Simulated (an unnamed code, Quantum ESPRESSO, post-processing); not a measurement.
Computed results, one entry a study.

```cif
data_w14au
_symmetry_space_group_name_H-M 'P 1'
_symmetry_Int_Tables_number 1
_cell_length_a 7.5000
_cell_length_b 7.5000
_cell_length_c 34.0676
_cell_angle_alpha 90.000
_cell_angle_beta 90.000
_cell_angle_gamma 90.000
_cell_volume 1916.30
loop_
_atom_site_label
_atom_site_type_symbol
_atom_site_fract_x
_atom_site_fract_y
_atom_site_fract_z
_atom_site_occupancy
W1 W 0.50000 0.50000 0.00000 1
W2 W 0.50000 0.50000 0.06605 1
W3 W 0.50000 0.50000 0.13209 1
W4 W 0.50000 0.50000 0.19814 1
W5 W 0.50000 0.50000 0.26418 1
W6 W 0.50000 0.50000 0.33023 1
W7 W 0.50000 0.50000 0.39627 1
Au8 Au 0.50000 0.50000 0.46698 1
W9 W 0.50000 0.50000 0.53768 1
W10 W 0.50000 0.50000 0.60373 1
W11 W 0.50000 0.50000 0.66977 1
W12 W 0.50000 0.50000 0.73582 1
W13 W 0.50000 0.50000 0.80186 1
W14 W 0.50000 0.50000 0.86791 1
W15 W 0.50000 0.50000 0.93395 1
_calc_subject 'W chain with one Au atom in line: ballistic transmission'
_calc_method 'plane-wave DFT, PBE, JTH PAW pseudopotentials (and 3 further levels or steps)'
_calc_program 'Quantum ESPRESSO 7.5, the unnamed code and post-processing'
_calc_settings_of_one_run 'cutoff 45 Ry, smearing, Marzari-Vanderbilt smearing, smearing width 0.01 Ry, SCF threshold 1.00e-7 Ry, jth-pbe-2.0 potentials, 1×1×3 k-mesh, mpi ranks 4, pools 1, omp threads 1'
_calc_notes 'pwcond’s lead, cut out of the junction cell, has fewer channels than the unnamed code’s near 0.4 and 1.2 eV, so its T is in doubt there. The geometry is as built, not relaxed, and the leads are short. The chain ran without spin polarisation; chains of d metals can be magnetic. Spin-orbit coupling is left out; depending on the atoms that carry the levels of interest, it can split and shift them by tenths of an eV to an eV or more.'
_calc_conductance_from_t_at_the_fermi_level_a_cell '2.02 G₀'
_calc_lead_channels_per_spin '6.00'
_calc_the_same_conductance_by_dft '1.98 G₀'
```

Measured cost of this study's runs, whether or not they are used above (PBE, W14Au, 15 atoms), on shared hosts:

| program | run | k-mesh | cutoff | hardware | wall time |
| --- | --- | --- | --- | --- | --- |
| unnamed code | SCF and transmission | 1×1×4 | 420 eV | 4 threads of AMD EPYC 7B13 (Zen 3) | 57 s |

Each time is that of one step. Some steps read the files of earlier runs, which need not all be listed here.

[Logs are printed without paths, hosts, clocks, repeated set-up lines and the standing remarks that a program may print on its own settings, such as how far it seeks lower states.]

[Hosts, paths, dates, database ids (printed as entryN), source tags and the programs' standing remarks are cut or masked in the printed files.]

[Maps of the electrostatic potential energy from the unnamed code leave out the sawtooth potential of an applied field or a dipole correction, so their vacuum need not be flat; planar profiles and work functions include it.]
